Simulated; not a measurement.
# KTiS2 in the alpha-NaFeO2 structure: Hubbard U from linear response, part 2 of 3

Linear response gives U from how a shell's filling answers a small shift of its potential. The runs below do this for KTiS2 in the alpha-NaFeO2 structure.

functionals named at each step; plane waves, U on orthogonalised atomic orbitals unless named otherwise, collinear spin, no spin–orbit coupling.

So far, computed U (eV): step 3 (PBE, q-mesh 2×2×2, PBE+U(LR)) 4.60; step 4 (PBEsol, q-mesh 2×2×2, PBEsol+U(LR)) 4.60; step 5 (PBE, q-mesh 2×2×2, 0.25 holes a magnetic atom, PBE+U(LR)) 4.69; step 6 (PBE, q-mesh 2×2×2, 0.25 electrons a magnetic atom, PBE+U(LR)) 4.58.

### Step 7. PBE, q-mesh 2×2×2, from U = 1.5 eV

Level of this step: PBE with U on Ti d by linear response, ortho-atomic projectors.

The response is now measured on a state that already has a U. Where the value that comes out equals the one put in, U is self-consistent.

Input file input.yaml:

```yaml
crystal:
  lattice:
    - [1.799228054, 1.038784801, 6.94598067]
    - [-1.799228054, 1.038784801, 6.94598067]
    - [0.0, -2.077569602, 6.94598067]
  atoms:
    - { symbol: K, position: [0.0, 0.0, 0.0] }
    - { symbol: Ti, position: [0.5, 0.5, 0.5], spin: 0.9 }
    - { symbol: S, position: [0.231424839, 0.231424839, 0.231424839] }
    - { symbol: S, position: [0.768575161, 0.768575161, 0.768575161] }
magnetization:
  spin_polarized: true
kpoints:
  mp_grid: { grid: [6, 6, 6] }
hamiltonian:
  xc: pbe
  hubbard:
    sites: [{ species: Ti, l: d, u_eff: linear-response, starting_u: 1.5 }]
    projectors: ortho-atomic
    lr: { qmesh: [2, 2, 2] }
scf:
  occupations: { method: fermi_dirac, width: 0.05 }
output:
  eigenvalues: true
```

Run with:

```console
$ dft run input.yaml --threads 4 --pin off --max-ram 8192MiB --backend cpu --events-out ev --progress --plain --runs-dir out
```

Numbers of over 12 decimals in the logs are rounded to 6 here.

Output:

```text
[...]
LR-U cycle 1: input U_eff = [1.500] eV
Crystal: 4 atoms, lattice volume = 77.893 Å³
Basis set: ecut = 420 eV, 1499 PW (Γ), FFT grids on a1−a3, a2−a3, a3
Bands: 21, of which v1, the nominal top of the filled ones, is band 17 counted from 1 (16 counted from 0)
Symmetry: 12 space group operations
[...]
k-points: 32 of 216
[...]
k-point 0 ↑: bands = [... 13 lower, 7.4914, 7.5288, 8.0505, 8.0505, 10.5109, 10.5109, 11.8172, 11.8172]
  k-point 1 ↑: bands = [... 13 lower, 6.3883, 7.4778, 7.5524, 7.8667, 10.6277, 10.8890, 11.4408, 11.8127]
  k-point 2 ↑: bands = [... 13 lower, 6.0093, 6.8093, 6.8570, 7.6691, 10.6391, 10.9457, 11.7071, 12.2675]
  k-point 31 ↓: bands = [... 13 lower, 6.4326, 7.8799, 7.8799, 11.0314, 11.0314, 12.4082, 12.4120, 12.5804]
Occupation matrices written to <dir>
[key lines of the parts left out:]
SCF converged after 19 iterations
Magnetization: 1.0000 μB (17.0000 up, 16.0000 down)
Free energy (F): -5843.707403 eV
Fermi energy:    9.280956 eV
```

The job ended after 59 s (4 threads of Arm Neoverse V1, shared host; peak memory 0.8 GiB; 3.8 min of CPU time).

Site by site:

| site | electrons | χ₀ (1/eV) | χ (1/eV) | U (eV) |
| --- | --- | --- | --- | --- |
| Ti2 | 2.691 | -0.7132 | -0.1740 | 4.31 |

For Ti2 the on-site elements alone give 1/χ₀ − 1/χ = 4.35 eV, the inverses of the full matrices 4.25 eV, and the program reports 4.31 eV, after an interpolation towards a dense mesh that it makes on unshifted meshes and on single cells of several shells. The state, moments and gap printed next belong to the closing SCF at this U.

Numbers from this step:

```
magnetization  : 1 μB
final state    : ferromagnetic
largest moment : 0.833 μB
```

U on Ti is 4.31 eV here against 4.60 eV (-6 %) in the run that differs in the starting U alone (PBE, q-mesh 2×2×2), at 0.87 times its CPU time.

### Step 8. LDA, q-mesh 2×2×2

U mends what the functional lacks, so it depends on the functional.

Edit input.yaml of step 7 so:

```diff
@@ -15,5 +15,5 @@
 hamiltonian:
-  xc: pbe
+  xc: lda
   hubbard:
-    sites: [{ species: Ti, l: d, u_eff: linear-response, starting_u: 1.5 }]
+    sites: [{ species: Ti, l: d, u_eff: linear-response }]
     projectors: ortho-atomic
```

Output:

```text
[...]
LR-U cycle 1: input U_eff = [0.000] eV
Crystal: 4 atoms, lattice volume = 77.893 Å³
Basis set: ecut = 420 eV, 1499 PW (Γ), FFT grids on a1−a3, a2−a3, a3
Bands: 21, of which v1, the nominal top of the filled ones, is band 17 counted from 1 (16 counted from 0)
Symmetry: 12 space group operations
[...]
k-points: 32 of 216
[...]
k-point 0 ↑: bands = [... 13 lower, 7.2462, 7.2762, 7.8035, 7.8035, 10.0945, 10.0945, 11.5042, 11.5042]
  k-point 1 ↑: bands = [... 13 lower, 6.1192, 7.2304, 7.2835, 7.6056, 10.2336, 10.5367, 11.0814, 11.4554]
  k-point 2 ↑: bands = [... 13 lower, 5.7209, 6.5501, 6.5811, 7.4200, 10.2991, 10.6669, 11.2845, 11.8438]
  k-point 31 ↓: bands = [... 13 lower, 6.1118, 7.6557, 7.6557, 10.7349, 10.7349, 11.8934, 11.9088, 12.3057]
Occupation matrices written to <dir>
[key lines of the parts left out:]
SCF converged after 24 iterations
Magnetization: 1.0000 μB (17.0000 up, 16.0000 down)
Free energy (F): -5687.859964 eV
Fermi energy:    8.973577 eV
```

Wall time 64 s (4 threads); peak memory 0.8 GiB.

The response of each shell:

```
site  electrons  χ₀ (1/eV)  χ (1/eV)  U (eV)
 Ti2      2.823     -1.798   -0.1914    4.66
```

For Ti2 the on-site elements alone give 1/χ₀ − 1/χ = 4.67 eV, the inverses of the full matrices 4.55 eV, and the program reports 4.66 eV, after an interpolation towards a dense mesh that it makes on unshifted meshes and on single cells of several shells. The state, moments and gap printed next belong to the closing SCF at this U.

Read from the output:

```yaml
magnetization: 1 μB
final_state: ferromagnetic
largest_moment: 0.832 μB
```

U on Ti is 4.66 eV here against 4.60 eV (+1 %) in the run that differs in the functional alone (PBEsol, q-mesh 2×2×2), at 0.96 times its CPU time.

The run warns that the state on which the response was measured is in doubt.

### Step 9. PBE, q-mesh 2×2×2, from U = 4.5 eV

The response is now measured on a state that already has a U. Where the value that comes out equals the one put in, U is self-consistent.

Edit input.yaml of step 8 so:

```diff
@@ -15,5 +15,5 @@
 hamiltonian:
-  xc: lda
+  xc: pbe
   hubbard:
-    sites: [{ species: Ti, l: d, u_eff: linear-response }]
+    sites: [{ species: Ti, l: d, u_eff: linear-response, starting_u: 4.5 }]
     projectors: ortho-atomic
```

Output:

```text
[...]
LR-U cycle 1: input U_eff = [4.500] eV
Crystal: 4 atoms, lattice volume = 77.893 Å³
Basis set: ecut = 420 eV, 1499 PW (Γ), FFT grids on a1−a3, a2−a3, a3
Bands: 21, of which v1, the nominal top of the filled ones, is band 17 counted from 1 (16 counted from 0)
Symmetry: 12 space group operations
[...]
k-points: 32 of 216
[...]
k-point 0 ↑: bands = [... 13 lower, 7.4783, 7.7053, 8.0395, 8.0395, 10.3744, 10.3744, 11.8001, 11.8001]
  k-point 1 ↑: bands = [... 13 lower, 6.4108, 7.4664, 7.5319, 8.0007, 10.5050, 10.7626, 11.4267, 11.7943]
  k-point 2 ↑: bands = [... 13 lower, 5.9908, 6.8013, 6.8389, 7.8139, 10.5358, 10.8488, 11.6934, 12.2202]
  k-point 31 ↓: bands = [... 13 lower, 6.4225, 7.8696, 7.8696, 10.9005, 10.9005, 12.2821, 12.4057, 12.5420]
Occupation matrices written to <dir>
[key lines of the parts left out:]
SCF converged after 24 iterations
Magnetization: 1.0000 μB (17.0000 up, 16.0000 down)
Free energy (F): -5843.964506 eV
Fermi energy:    9.283832 eV
```

It took 50 s on 4 threads; peak memory 0.81 GiB.

Site by site:

```csv
site,electrons,χ₀ (1/eV),χ (1/eV),U (eV)
Ti2,2.510,-0.3645,-0.1508,3.89
```

For Ti2 the on-site elements alone give 1/χ₀ − 1/χ = 3.89 eV, the inverses of the full matrices 3.88 eV, and the program reports 3.89 eV. The state, moments and gap printed next belong to the closing SCF at this U.

This step gave:

| Property | Result |
| --- | --- |
| magnetization | 1 μB |
| final state | ferromagnetic |
| largest moment | 0.825 μB |

U on Ti is 3.89 eV here against 4.31 eV (-10 %) in the run that differs in the starting U alone (PBE, q-mesh 2×2×2, from U = 1.5 eV), at 0.83 times its CPU time.

### Step 10. PBE, q-mesh 2×2×2, from U = 6 eV

The response is now measured on a state that already has a U. Where the value that comes out equals the one put in, U is self-consistent.

Edit input.yaml of step 9 so:

```diff
@@ -17,3 +17,3 @@
   hubbard:
-    sites: [{ species: Ti, l: d, u_eff: linear-response, starting_u: 4.5 }]
+    sites: [{ species: Ti, l: d, u_eff: linear-response, starting_u: 6.0 }]
     projectors: ortho-atomic
```

Output:

```text
[...]
LR-U cycle 1: input U_eff = [6.000] eV
Crystal: 4 atoms, lattice volume = 77.893 Å³
Basis set: ecut = 420 eV, 1499 PW (Γ), FFT grids on a1−a3, a2−a3, a3
Bands: 21, of which v1, the nominal top of the filled ones, is band 17 counted from 1 (16 counted from 0)
Symmetry: 12 space group operations
[...]
k-points: 32 of 216
[...]
k-point 0 ↑: bands = [... 13 lower, 7.4767, 7.7264, 8.0382, 8.0382, 10.3584, 10.3584, 11.7981, 11.7981]
  k-point 1 ↑: bands = [... 13 lower, 6.4130, 7.4649, 7.5294, 8.0173, 10.4907, 10.7478, 11.4250, 11.7921]
  k-point 2 ↑: bands = [... 13 lower, 5.9886, 6.8003, 6.8368, 7.8315, 10.5239, 10.8373, 11.6918, 12.2149]
  k-point 31 ↓: bands = [... 13 lower, 6.4213, 7.8684, 7.8684, 10.8853, 10.8853, 12.2672, 12.4049, 12.5375]
Occupation matrices written to <dir>
[key lines of the parts left out:]
SCF converged after 26 iterations
Magnetization: 1.0000 μB (17.0000 up, 16.0000 down)
Free energy (F): -5843.994913 eV
Fermi energy:    9.284534 eV
```

It took 50 s on 4 threads; peak memory 0.8 GiB; 3.2 min of CPU time.

The response of each shell:

```
site  electrons  χ₀ (1/eV)  χ (1/eV)  U (eV)
 Ti2      2.433    -0.3311   -0.1458    3.84
```

For Ti2 the on-site elements alone give 1/χ₀ − 1/χ = 3.84 eV, the inverses of the full matrices 3.84 eV, and the program reports 3.84 eV. The state, moments and gap printed next belong to the closing SCF at this U.

Read from the output:

- magnetization: 1 μB
- final state: ferromagnetic
- largest moment: 0.825 μB

U on Ti is 3.84 eV here against 3.89 eV (-1 %) in the run that differs in the starting U alone (PBE, q-mesh 2×2×2, from U = 4.5 eV), at 1.0 times its CPU time.

### Step 11. PBE, q-mesh 2×2×2, isotropic strain to volume × 0.92

A change of volume alters both the overlap and the screening, so U need not stay put.

The cell differs from that of the last finished run.

input.yaml, the sections that differ from step 10:

```yaml
crystal:
  lattice:
    - [1.7499091011, 1.0103104903, 6.7555831868]
    - [-1.7499091011, 1.0103104903, 6.7555831868]
    - [0.0, -2.0206209806, 6.7555831868]
  atoms:
    - { symbol: K, position: [0.0, 0.0, 0.0] }
    - { symbol: Ti, position: [0.5, 0.5, 0.5], spin: 0.9 }
    - { symbol: S, position: [0.231424839, 0.231424839, 0.231424839] }
    - { symbol: S, position: [0.768575161, 0.768575161, 0.768575161] }
hamiltonian:
  xc: pbe
  hubbard:
    sites: [{ species: Ti, l: d, u_eff: linear-response }]
    projectors: ortho-atomic
    lr: { qmesh: [2, 2, 2] }
# magnetization, kpoints, scf, output: as in step 10
```

Output:

```text
[...]
LR-U cycle 1: input U_eff = [0.000] eV
Crystal: 4 atoms, lattice volume = 71.661 Å³
Basis set: ecut = 420 eV, 1403 PW (Γ), FFT grids on a1−a3, a2−a3, a3
Bands: 21, of which v1, the nominal top of the filled ones, is band 17 counted from 1 (16 counted from 0)
Symmetry: 12 space group operations
[...]
k-points: 32 of 216
[...]
k-point 0 ↑: bands = [... 13 lower, 8.6042, 8.7433, 9.1984, 9.1984, 11.6158, 11.6158, 13.1732, 13.1732]
  k-point 1 ↑: bands = [... 13 lower, 7.4039, 8.5595, 8.6157, 9.0843, 11.7825, 12.1102, 12.8165, 13.1698]
  k-point 2 ↑: bands = [... 13 lower, 6.9032, 7.8076, 7.8524, 8.8724, 11.8395, 12.2477, 13.1519, 13.6869]
  k-point 31 ↓: bands = [... 13 lower, 7.4527, 9.0003, 9.0003, 12.1628, 12.1628, 13.4203, 13.6251, 14.0186]
Occupation matrices written to <dir>
[key lines of the parts left out:]
SCF converged after 22 iterations
Magnetization: 1.0000 μB (17.0000 up, 16.0000 down)
Free energy (F): -5842.952228 eV
Fermi energy:    10.389187 eV
```

Wall time 54 s (4 threads); peak memory 0.78 GiB; 3.5 min of CPU time.

The response of each shell:

```csv
site,electrons,χ₀ (1/eV),χ (1/eV),U (eV)
Ti2,2.878,-1.524,-0.1928,4.52
```

For Ti2 the on-site elements alone give 1/χ₀ − 1/χ = 4.53 eV, the inverses of the full matrices 4.42 eV, and the program reports 4.52 eV, after an interpolation towards a dense mesh that it makes on unshifted meshes and on single cells of several shells. The state, moments and gap printed next belong to the closing SCF at this U.

Read from the output:

| Property | Result |
| --- | --- |
| magnetization | 1 μB |
| final state | ferromagnetic |
| largest moment | 0.795 μB |

U on Ti is 4.52 eV here against 4.60 eV (-2 %) in the run that differs in the volume alone (PBE, q-mesh 2×2×2), at 0.79 times its CPU time.

The run warns that the state on which the response was measured is in doubt.

### Step 12. PBE, q-mesh 2×2×2, isotropic strain to volume × 1.08

A change of volume alters both the overlap and the screening, so U need not stay put.

The cell differs from that of the last finished run.

Edit input.yaml of step 11 so:

```diff
@@ -2,5 +2,5 @@
   lattice:
-    - [1.7499091011, 1.0103104903, 6.7555831868]
-    - [-1.7499091011, 1.0103104903, 6.7555831868]
-    - [0.0, -2.0206209806, 6.7555831868]
+    - [1.845982017, 1.0657782141, 7.1264759231]
+    - [-1.845982017, 1.0657782141, 7.1264759231]
+    - [0.0, -2.1315564282, 7.1264759231]
   atoms:
```

Output:

```text
[...]
LR-U cycle 1: input U_eff = [0.000] eV
Crystal: 4 atoms, lattice volume = 84.124 Å³
Basis set: ecut = 420 eV, 1667 PW (Γ), FFT grids on a1−a3, a2−a3, a3
Bands: 21, of which v1, the nominal top of the filled ones, is band 17 counted from 1 (16 counted from 0)
Symmetry: 12 space group operations
[...]
k-points: 32 of 216
[...]
k-point 0 ↑: bands = [... 13 lower, 6.2573, 6.5714, 7.0932, 7.0932, 9.6994, 9.6994, 10.6344, 10.6344]
  k-point 1 ↑: bands = [... 13 lower, 5.4649, 6.5644, 6.6697, 6.6883, 9.7689, 9.9687, 10.2514, 10.6449]
  k-point 2 ↑: bands = [... 13 lower, 5.2662, 5.9638, 6.0329, 6.4666, 9.7244, 9.9143, 10.4701, 11.0996]
  k-point 31 ↓: bands = [... 13 lower, 5.5885, 6.9392, 6.9392, 10.2054, 10.2054, 11.3877, 11.3877, 11.5034]
Occupation matrices written to <dir>
[key lines of the parts left out:]
SCF converged after 16 iterations
Magnetization: 1.0000 μB (17.0000 up, 16.0000 down)
Free energy (F): -5843.797717 eV
Fermi energy:    8.296155 eV
```

The job ended after 64 s (4 threads; peak memory 0.86 GiB).

Bare and screened response, and U:

| site | electrons | χ₀ (1/eV) | χ (1/eV) | U (eV) |
| --- | --- | --- | --- | --- |
| Ti2 | 2.700 | -1.898 | -0.1911 | 4.68 |

For Ti2 the on-site elements alone give 1/χ₀ − 1/χ = 4.71 eV, the inverses of the full matrices 4.57 eV, and the program reports 4.68 eV, after an interpolation towards a dense mesh that it makes on unshifted meshes and on single cells of several shells. The state, moments and gap printed next belong to the closing SCF at this U.

This step gave:

| Quantity | Value |
| --- | --- |
| magnetization | 1 μB |
| final state | ferromagnetic |
| largest moment | 0.878 μB |

U on Ti is 4.68 eV here against 4.52 eV (+4 %) in the run that differs in the volume alone (PBE, q-mesh 2×2×2, isotropic strain to volume × 0.92), at 1.2 times its CPU time.

The run warns that the state on which the response was measured is in doubt.

### Step 13. PBE, q-mesh 2×2×2, isotropic strain to volume × 1.04

A change of volume alters both the overlap and the screening, so U need not stay put.

The cell differs from that of the last finished run.

Edit input.yaml of step 12 so:

```diff
@@ -2,5 +2,5 @@
   lattice:
-    - [1.845982017, 1.0657782141, 7.1264759231]
-    - [-1.845982017, 1.0657782141, 7.1264759231]
-    - [0.0, -2.1315564282, 7.1264759231]
+    - [1.8229048225, 1.0524545897, 7.0373856346]
+    - [-1.8229048225, 1.0524545897, 7.0373856346]
+    - [0.0, -2.1049091794, 7.0373856346]
   atoms:
```

Output:

```text
[...]
LR-U cycle 1: input U_eff = [0.000] eV
Crystal: 4 atoms, lattice volume = 81.008 Å³
Basis set: ecut = 420 eV, 1553 PW (Γ), FFT grids on a1−a3, a2−a3, a3
Bands: 21, of which v1, the nominal top of the filled ones, is band 17 counted from 1 (16 counted from 0)
Symmetry: 12 space group operations
[...]
k-points: 32 of 216
[...]
k-point 0 ↑: bands = [... 13 lower, 6.8183, 7.0162, 7.5558, 7.5558, 10.1361, 10.1361, 11.2139, 11.2139]
  k-point 1 ↑: bands = [... 13 lower, 5.9037, 7.0086, 7.1001, 7.2128, 10.2237, 10.4549, 10.8313, 11.2156]
  k-point 2 ↑: bands = [... 13 lower, 5.6295, 6.3727, 6.4341, 7.0027, 10.2002, 10.4438, 11.0709, 11.6787]
  k-point 31 ↓: bands = [... 13 lower, 5.9959, 7.3941, 7.3941, 10.6463, 10.6463, 11.9611, 11.9749, 11.9749]
Occupation matrices written to <dir>
[key lines of the parts left out:]
SCF converged after 22 iterations
Magnetization: 1.0000 μB (17.0000 up, 16.0000 down)
Free energy (F): -5843.704466 eV
Fermi energy:    8.772557 eV
```

It took 65 s on 4 threads; peak memory 0.83 GiB.

The response of each shell:

```csv
site,electrons,χ₀ (1/eV),χ (1/eV),U (eV)
Ti2,2.739,-1.824,-0.1924,4.63
```

For Ti2 the on-site elements alone give 1/χ₀ − 1/χ = 4.65 eV, the inverses of the full matrices 4.52 eV, and the program reports 4.63 eV, after an interpolation towards a dense mesh that it makes on unshifted meshes and on single cells of several shells. The state, moments and gap printed next belong to the closing SCF at this U.

Read from the output:

```
magnetization  : 1 μB
final state    : ferromagnetic
largest moment : 0.858 μB
```

U on Ti is 4.63 eV here against 4.68 eV (-1 %) in the run that differs in the volume alone (PBE, q-mesh 2×2×2, isotropic strain to volume × 1.08), at 1.0 times its CPU time.

The run warns that the state on which the response was measured is in doubt.

### Step 14. PBE, q-mesh 2×2×2, isotropic strain to volume × 0.96

A change of volume alters both the overlap and the screening, so U need not stay put.

The cell differs from that of the last finished run.

Edit input.yaml of step 13 so:

```diff
@@ -2,5 +2,5 @@
   lattice:
-    - [1.8229048225, 1.0524545897, 7.0373856346]
-    - [-1.8229048225, 1.0524545897, 7.0373856346]
-    - [0.0, -2.1049091794, 7.0373856346]
+    - [1.7749111805, 1.0247454475, 6.8521045586]
+    - [-1.7749111805, 1.0247454475, 6.8521045586]
+    - [0.0, -2.0494908951, 6.8521045586]
   atoms:
```

Output:

```text
[...]
LR-U cycle 1: input U_eff = [0.000] eV
Crystal: 4 atoms, lattice volume = 74.777 Å³
Basis set: ecut = 420 eV, 1445 PW (Γ), FFT grids on a1−a3, a2−a3, a3
Bands: 21, of which v1, the nominal top of the filled ones, is band 17 counted from 1 (16 counted from 0)
Symmetry: 12 space group operations
[...]
k-points: 32 of 216
[...]
k-point 0 ↑: bands = [... 13 lower, 8.0276, 8.0508, 8.6036, 8.6036, 11.0979, 11.0979, 12.4810, 12.4810]
  k-point 1 ↑: bands = [... 13 lower, 6.8674, 7.9994, 8.0698, 8.4054, 11.2317, 11.5272, 12.1106, 12.4756]
  k-point 2 ↑: bands = [... 13 lower, 6.4451, 7.2899, 7.3403, 8.1979, 11.2565, 11.6108, 12.4092, 12.9701]
  k-point 31 ↓: bands = [... 13 lower, 6.9231, 8.4202, 8.4202, 11.6272, 11.6272, 12.9012, 13.0419, 13.2873]
Occupation matrices written to <dir>
[key lines of the parts left out:]
SCF converged after 24 iterations
Magnetization: 1.0000 μB (17.0000 up, 16.0000 down)
Free energy (F): -5843.286899 eV
Fermi energy:    9.819333 eV
```

Wall time 59 s (4 threads); peak memory 0.79 GiB.

The response of each shell:

```csv
site,electrons,χ₀ (1/eV),χ (1/eV),U (eV)
Ti2,2.829,-1.646,-0.1929,4.56
```

For Ti2 the on-site elements alone give 1/χ₀ − 1/χ = 4.58 eV, the inverses of the full matrices 4.46 eV, and the program reports 4.56 eV, after an interpolation towards a dense mesh that it makes on unshifted meshes and on single cells of several shells. The state, moments and gap printed next belong to the closing SCF at this U.

This step gave:

- magnetization: 1 μB
- final state: ferromagnetic
- largest moment: 0.817 μB

U on Ti is 4.56 eV here against 4.63 eV (-1 %) in the run that differs in the volume alone (PBE, q-mesh 2×2×2, isotropic strain to volume × 1.04), at 0.92 times its CPU time.

The run warns that the state on which the response was measured is in doubt.

[end of part 2 of 3]

[Logs and program files are shortened in this print: banners, set-up blocks, solver, clock and traceback lines can be left out without a mark of their own.]

[Logs are printed without paths, hosts, clocks, repeated set-up lines and the standing remarks that a program may print on its own settings, such as how far it seeks lower states.]

[Hosts, paths, dates, database ids (printed as entryN), source tags and the programs' standing remarks are cut or masked in the printed files.]

[Where a cell is said to come from a database of computed structures, the database is the Materials Project.]
